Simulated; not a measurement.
# Dielectric response of Li2O (111) films, part 2 of 2

How well do thin antifluorite Li2O (111) films screen a perpendicular field?

Plane-wave DFT, PBEsol, built-in PAW.

So far. Step 14 (Field on, atoms free, 9 atoms, units 3, field -0.05 V/Å): The dipole is -0.0208 e·Å, and the gap on the mesh 3.071 eV. Step 15 (Response with the atoms relaxed, 9 atoms, units 3): The induced dipole is that of a conductor 8.13 Å thick.

**16. Relaxing the slab, 15 atoms, units 5**

This step: plane-wave DFT, PBEsol, built-in PAW.

System of this step: Li2O (111), 5 units. The cell holds 15 atoms: 10 Li and 5 O. Cell: a = 3.267 Å, b = 3.267 Å, c = 30.003 Å, α = 90.0°, β = 90.0°, γ = 120.0°. It derives from Li2O (antifluorite Li2O). Vacuum lies along c.

input.yaml reads:

```yaml
crystal:
  lattice:
    - [3.26683333, 0.0, 0.0]
    - [-1.63341666, 2.82916065, 0.0]
    - [0.0, 0.0, 30.0031120965]
  atoms:
    - { symbol: Li, position: [0.66666667, 0.33333333, 0.2999688823] }
    - { symbol: O, position: [0.33333333, 0.66666667, 0.322194562] }
    - { symbol: Li, position: [0.0, 0.0, 0.3444202418] }
    - { symbol: Li, position: [0.33333333, 0.66666667, 0.3888716013] }
    - { symbol: O, position: [0.0, 0.0, 0.411097281] }
    - { symbol: Li, position: [0.66666667, 0.33333333, 0.4333229608] }
    - { symbol: Li, position: [0.0, 0.0, 0.4777743203] }
    - { symbol: O, position: [0.66666667, 0.33333333, 0.5] }
    - { symbol: Li, position: [0.33333333, 0.66666667, 0.5222256797] }
    - { symbol: Li, position: [0.66666667, 0.33333333, 0.5666770392] }
    - { symbol: O, position: [0.33333333, 0.66666667, 0.588902719] }
    - { symbol: Li, position: [0.0, 0.0, 0.6111283987] }
    - { symbol: Li, position: [0.33333333, 0.66666667, 0.6555797582] }
    - { symbol: O, position: [0.0, 0.0, 0.677805438] }
    - { symbol: Li, position: [0.66666667, 0.33333333, 0.7000311177] }
kpoints:
  mp_grid: { grid: [12, 12, 1] }
hamiltonian:
  xc: pbesol
scf:
  occupations: { method: fixed }
  convergence: { dr2_threshold: 1.0e-09 }
efield:
  axis: 3
  dipole_correction: true
  ramp_position: 0.97
  ramp_width: 0.06
relax:
  f_tol: 0.003
  max_steps: 100
output:
  eigenvalues: true
  dos: { projected: true, e_range: [-7, 7] }
  write_potential: true
  write_density: true
  volumetric_format: npy
checkpoint:
  write: rel5.run
  compress: false
  write_wavefunctions: false
```

Command:

```console
$ dft run input.yaml --threads 4 --pin off --max-ram 6144MiB --backend cpu --events-out ev --progress --plain --runs-dir out
```

Wall time 88 s (4 threads of Arm Neoverse N1, shared host); peak memory 0.7 GiB.

Step by step:

| step | energy less that of the first step (eV) | largest force component (eV/Å) |
| --- | --- | --- |
| 1 | 0.0000 | 0.2556 |
| 2 | -0.0156 | 0.0974 |
| 3 | -0.0208 | 0.0196 |
| 4 | -0.0209 | 0.0366 |
| 5 | -0.0211 | 0.0020 |

The run keeps the 6 symmetry operations that it works with, so distortions that break them were not tested.

The atoms that moved most (Å):

| atom | dx | dy | dz | length |
| --- | --- | --- | --- | --- |
| Li1 | 0.000 | 0.000 | 0.117 | 0.117 |
| Li15 | 0.000 | 0.000 | -0.117 | 0.117 |
| Li13 | 0.000 | 0.000 | -0.062 | 0.062 |
| Li3 | 0.000 | 0.000 | 0.062 | 0.062 |
| O2 | 0.000 | 0.000 | 0.062 | 0.062 |
| O14 | 0.000 | 0.000 | -0.062 | 0.062 |
| Li12 | 0.000 | 0.000 | -0.046 | 0.046 |
| Li4 | 0.000 | 0.000 | 0.046 | 0.046 |

Running mean over 2.667 Å of the planar mean; the ramp of the sawtooth is left out. Table of electron's electrostatic potential energy less the highest filled level by z:

| z (Å) | electron's electrostatic potential energy less the highest filled level (eV) |
| --- | --- |
| 4 | 4.04 |
| 5 | 4.04 |
| 6 | 4.03 |
| 7 | 3.92 |
| 8 | 2.53 |
| 9 | -0.437 |
| 10 | -1.50 |
| 11 | -1.60 |
| 12 | -1.54 |
| 13 | -1.56 |
| 14 | -1.60 |
| 15 | -1.52 |
| 16 | -1.60 |
| 17 | -1.56 |
| 18 | -1.54 |
| 19 | -1.60 |
| 20 | -1.50 |
| 21 | -0.444 |
| 22 | 2.52 |
| 23 | 3.91 |
| 24 | 4.03 |
| 25 | 4.04 |
| 26 | 4.04 |

The relaxation took 5 steps and lowered the energy by 0.021 eV; the largest force on the free atoms ends at 0.0020 eV/Å.

The gap is 3.16 eV, with the valence edge 4.04 eV and the conduction edge 0.88 eV under the upper vacuum level.

**17. Atoms held, 15 atoms, units 5, field 0.1 V/Å**

input.yaml reads:

```yaml
crystal:
  lattice:
    - [3.2668333279, -2.9e-09, 0.0]
    - [-1.6334166614, 2.8291606533, 0.0]
    - [0.0, 0.0, 30.0031120965]
  atoms:
    - { symbol: Li, position: [0.6666666667, 0.3333333333, 0.3038526168] }
    - { symbol: O, position: [0.3333333333, 0.6666666667, 0.3242478832] }
    - { symbol: Li, position: [0.0, 0.0, 0.3464914682] }
    - { symbol: Li, position: [0.3333333333, 0.6666666667, 0.3903941274] }
    - { symbol: O, position: [0.0, 0.0, 0.4123047181] }
    - { symbol: Li, position: [0.6666666667, 0.3333333333, 0.4341917018] }
    - { symbol: Li, position: [0.0, 0.0, 0.4781008845] }
    - { symbol: O, position: [0.6666666667, 0.3333333333, 0.4999999998] }
    - { symbol: Li, position: [0.3333333333, 0.6666666667, 0.5218991151] }
    - { symbol: Li, position: [0.6666666667, 0.3333333333, 0.5658082981] }
    - { symbol: O, position: [0.3333333333, 0.6666666667, 0.5876952819] }
    - { symbol: Li, position: [0.0, 0.0, 0.6096058723] }
    - { symbol: Li, position: [0.3333333333, 0.6666666667, 0.6535085316] }
    - { symbol: O, position: [0.0, 0.0, 0.6757521173] }
    - { symbol: Li, position: [0.6666666667, 0.3333333333, 0.6961473838] }
kpoints:
  mp_grid: { grid: [12, 12, 1] }
hamiltonian:
  xc: pbesol
scf:
  occupations: { method: fixed }
  convergence: { dr2_threshold: 1.0e-10 }
efield:
  axis: 3
  dipole_correction: true
  ramp_position: 0.97
  ramp_width: 0.06
  amplitude: 0.1
output:
  write_potential: true
  write_density: true
  volumetric_format: npy
```

Run time: 19 s. Hardware: 4 threads; peak memory 0.69 GiB.

The dipole is 0.0506 e·Å, and the gap on the mesh 2.693 eV.

**18. Atoms held, 15 atoms, units 5, field -0.1 V/Å**

input.yaml: that of step 17 with these lines changed.

```diff
@@ -33,3 +33,3 @@
   ramp_width: 0.06
-  amplitude: 0.1
+  amplitude: -0.1
 output:
```

Run time: 19 s. Hardware: 4 threads; peak memory 0.69 GiB.

The dipole is -0.0506 e·Å, and the gap on the mesh 2.693 eV.

**19. Response with the atoms held, 15 atoms, units 5**

This step: plane-wave DFT, PBEsol, built-in PAW; response to a field along the normal, atoms held.

Local field over the applied field, running mean. From the potentials at -0.1 and 0.1 V/Å; running mean over 2.667 Å, taken twice. Local field over applied field against z:

z (Å), local field over applied field and a bar from the least value:
```
      4.5      0.996 ##############################
      5.0      0.991 ##############################
      5.5      0.978 #############################
      6.0      0.952 ############################
      6.5      0.903 ##########################
      7.0      0.827 #######################
      7.5      0.726 ##################
      8.0      0.606 #############
      8.5      0.488 ########
      9.0      0.392 ####
      9.5      0.329 ##
     10.0      0.297 
     10.5      0.293 
     11.0      0.305 #
     11.5      0.319 #
     12.0      0.328 ##
     12.5      0.334 ##
     13.0      0.337 ##
     13.5      0.339 ##
     14.0      0.340 ##
     14.5      0.340 ##
     15.0      0.340 ##
     15.5      0.340 ##
     16.0      0.340 ##
     16.5      0.339 ##
     17.0      0.337 ##
     17.5      0.334 ##
     18.0      0.328 ##
     18.5      0.319 #
     19.0      0.305 #
     19.5      0.293 
     20.0      0.296 
     20.5      0.329 ##
     21.0      0.392 ####
     21.5      0.488 ########
     22.0      0.605 #############
     22.5      0.725 ##################
     23.0      0.826 #######################
     23.5      0.903 ##########################
     24.0      0.952 ############################
     24.5      0.978 #############################
     25.0      0.991 ##############################
     25.5      0.996 ##############################
```

The induced dipole is that of a conductor 9.92 Å thick.

**20. Field on, atoms free, 15 atoms, units 5, field 0.05 V/Å**

This step: plane-wave DFT, PBEsol, built-in PAW.

input.yaml: that of step 18 with these lines changed.

```diff
@@ -33,3 +33,6 @@
   ramp_width: 0.06
-  amplitude: -0.1
+  amplitude: 0.05
+relax:
+  f_tol: 0.0006
+  max_steps: 70
 output:
```

It took 38 s on 4 threads; peak memory 0.66 GiB; 2.4 min of CPU time.

The relaxation took 4 steps and lowered the energy by 1.8e-4 eV; the largest force on the free atoms ends at 2.9e-4 eV/Å.

The dipole is 0.0324 e·Å, and the gap on the mesh 3.053 eV.

**21. Field on, atoms free, 15 atoms, units 5, field -0.05 V/Å**

input.yaml: that of step 20 with these lines changed.

```diff
@@ -33,3 +33,3 @@
   ramp_width: 0.06
-  amplitude: 0.05
+  amplitude: -0.05
 relax:
```

Elapsed: 37 s, on 4 threads; peak memory 0.66 GiB; 2.4 min of CPU time.

The relaxation took 4 steps and lowered the energy by 1.8e-4 eV; the largest force on the free atoms ends at 2.9e-4 eV/Å.

The dipole is -0.0324 e·Å, and the gap on the mesh 3.053 eV.

**22. Response with the atoms relaxed, 15 atoms, units 5**

This step: plane-wave DFT, PBEsol, built-in PAW; response to a field along the normal, atoms relaxed.

Local field over the applied field, running mean. From the potentials at -0.05 and 0.05 V/Å; running mean over 2.667 Å, taken twice. Table of local field over applied field by z:

z (Å), local field over applied field and a bar:
```
      4.5      0.997 ##############################
      5.0      0.993 ##############################
      5.5      0.983 ##############################
      6.0      0.964 #############################
      6.5      0.906 ###########################
      7.0      0.777 #######################
      7.5      0.654 ###################
      8.0      0.510 ##############
      8.5      0.342 ########
      9.0      0.193 ###
      9.5      0.141 #
     10.0      0.121 #
     10.5      0.097 
     11.0      0.113 #
     11.5      0.137 #
     12.0      0.147 ##
     12.5      0.141 #
     13.0      0.136 #
     13.5      0.135 #
     14.0      0.136 #
     14.5      0.137 #
     15.0      0.138 #
     15.5      0.137 #
     16.0      0.136 #
     16.5      0.135 #
     17.0      0.136 #
     17.5      0.141 #
     18.0      0.147 ##
     18.5      0.138 #
     19.0      0.113 #
     19.5      0.097 
     20.0      0.120 #
     20.5      0.141 #
     21.0      0.192 ###
     21.5      0.340 ########
     22.0      0.509 ##############
     22.5      0.654 ###################
     23.0      0.776 #######################
     23.5      0.905 ###########################
     24.0      0.964 #############################
     24.5      0.983 ##############################
     25.0      0.993 ##############################
     25.5      0.997 ##############################
```

The induced dipole is that of a conductor 12.68 Å thick.

**23. Electronic ε from the series**

This step: plane-wave DFT, PBEsol, built-in PAW; permittivity from the thickness series, atoms held.

Each added layer adds t(1 − 1/ε) to the dipole term, so the slope against thickness gives ε without a choice of where the film ends.

This step gave:

```yaml
slope: 0.6599
intercept_of_the_fit: 2.150 Å
eps_of_the_interior: 2.940
```

Table of equivalent conductor thickness by distance between the outer atoms:

| distance between the outer atoms (Å) | equivalent conductor thickness (Å) |
| --- | --- |
| 3.88 | 4.71 |
| 6.51 | 6.45 |
| 11.77 | 9.92 |

By hand, from the thinnest and the thickest film: slope = (9.916 − 4.706) / (11.770 − 3.875) = 0.660, so ε = 1/(1 − 0.660) = 2.94.

**24. Static ε from the series**

This step: plane-wave DFT, PBEsol, built-in PAW; permittivity from the thickness series, atoms relaxed.

The same fit for the relaxed films. The nearer its slope lies to 1, the more ε hangs on small errors.

This step gave:

```yaml
slope: 0.8636
intercept_of_the_fit: 2.511 Å
eps_of_the_interior: 7.329
```

Table of equivalent conductor thickness by distance between the outer atoms:

| distance between the outer atoms (Å) | equivalent conductor thickness (Å) |
| --- | --- |
| 3.88 | 5.86 |
| 6.51 | 8.13 |
| 11.77 | 12.7 |

By hand, from the thinnest and the thickest film: slope = (12.677 − 5.858) / (11.771 − 3.875) = 0.864, so ε = 1/(1 − 0.864) = 7.33. One nm of such a film has the capacitance of 3.9/7.33 = 0.53 nm of SiO₂ (its equivalent oxide thickness).

**25. The same run with other settings**

This step: plane-wave DFT, PBEsol, built-in PAW.

System of this step: Li2O (111), 2 units. The cell holds 6 atoms: 4 Li and 2 O. Cell: a = 3.267 Å, b = 3.267 Å, c = 22.001 Å, α = 90.0°, β = 90.0°, γ = 120.0°. It derives from Li2O (antifluorite Li2O). Vacuum lies along c.

An input spoilt on purpose, to show how the run answers: it repeats the earlier run at 0.1 V/Å, 2 units with efield.axis from 3 to 0, and scf.max_iter set to 80.

input.yaml reads:

```yaml
crystal:
  lattice:
    - [3.2668333279, -2.9e-09, 0.0]
    - [-1.6334166614, 2.8291606533, 0.0]
    - [0.0, 0.0, 22.0010373655]
  atoms:
    - { symbol: Li, position: [0.6666666667, 0.3333333333, 0.4119359758] }
    - { symbol: O, position: [0.3333333333, 0.6666666667, 0.4397106173] }
    - { symbol: Li, position: [0.0, 0.0, 0.4700411097] }
    - { symbol: Li, position: [0.3333333333, 0.6666666667, 0.5299588899] }
    - { symbol: O, position: [0.0, 0.0, 0.5602893814] }
    - { symbol: Li, position: [0.6666666667, 0.3333333333, 0.5880640259] }
kpoints:
  mp_grid: { grid: [12, 12, 1] }
hamiltonian:
  xc: pbesol
scf:
  occupations: { method: fixed }
  convergence: { dr2_threshold: 1.0e-10 }
  max_iter: 80
efield:
  axis: 0
  dipole_correction: true
  ramp_position: 0.97
  ramp_width: 0.06
  amplitude: 0.1
output:
  write_potential: true
  write_density: true
  volumetric_format: npy
```

Run time: 0.04 s. Hardware: 4 threads; peak memory 0.03 GiB.

The program refused the input before any cycle.

The program's message: “Error: invalid value for `efield.axis`: must be in [1, 3]; got 0”

The fault put into the input: an axis of 0, outside the range 1 to 3.

**26. A changed input**

An input spoilt on purpose, to show how the run answers: it repeats the earlier run at 0.1 V/Å, 2 units with efield.ramp_width from 0.06 to 0.9, and scf.max_iter set to 60.

input.yaml: that of step 25 with these lines changed.

```diff
@@ -19,8 +19,8 @@
   convergence: { dr2_threshold: 1.0e-10 }
-  max_iter: 80
+  max_iter: 60
 efield:
-  axis: 0
+  axis: 3
   dipole_correction: true
   ramp_position: 0.97
-  ramp_width: 0.06
+  ramp_width: 0.9
   amplitude: 0.1
```

Elapsed: 0.23 s, on 4 threads; peak memory 0.22 GiB.

The program refused the input before any cycle.

The program's message: “Error: efield: ion 0 (Li) at fractional coordinate 0.4119 along the field axis lies inside the sawtooth ramp with 2 of the planes that the density is read on at each end, [0.9567, 0.8833] — the ramp m …”

The fault put into the input: a ramp so wide that it reaches the atoms.

**27. Summary of results**

| Quantity | Value |
| --- | --- |
| electronic ε from the thickness series | 2.94 |
| static ε from the thickness series | 7.33 |
| local electronic ε, middle of 5 units | 2.94 |

**Reading.** The films give an electronic ε of 2.94 and a static ε of 7.33. The slope of the series and the field inside the thickest film give 2.94 and 2.94, in agreement. Ions raise ε from 2.94 to 7.33. The in-plane lattice constants are held at typed bulk values. Semilocal functionals tend to overestimate the electronic ε a little.

[Logs are printed without paths, hosts, clocks, repeated set-up lines and the standing remarks that a program may print on its own settings, such as how far it seeks lower states.]

[Hosts, paths, dates, database ids (printed as entryN), source tags and the programs' standing remarks are cut or masked in the printed files.]

[Maps of the electrostatic potential energy from the program leave out the sawtooth potential of an applied field or a dipole correction, so their vacuum need not be flat; planar profiles and work functions include it.]
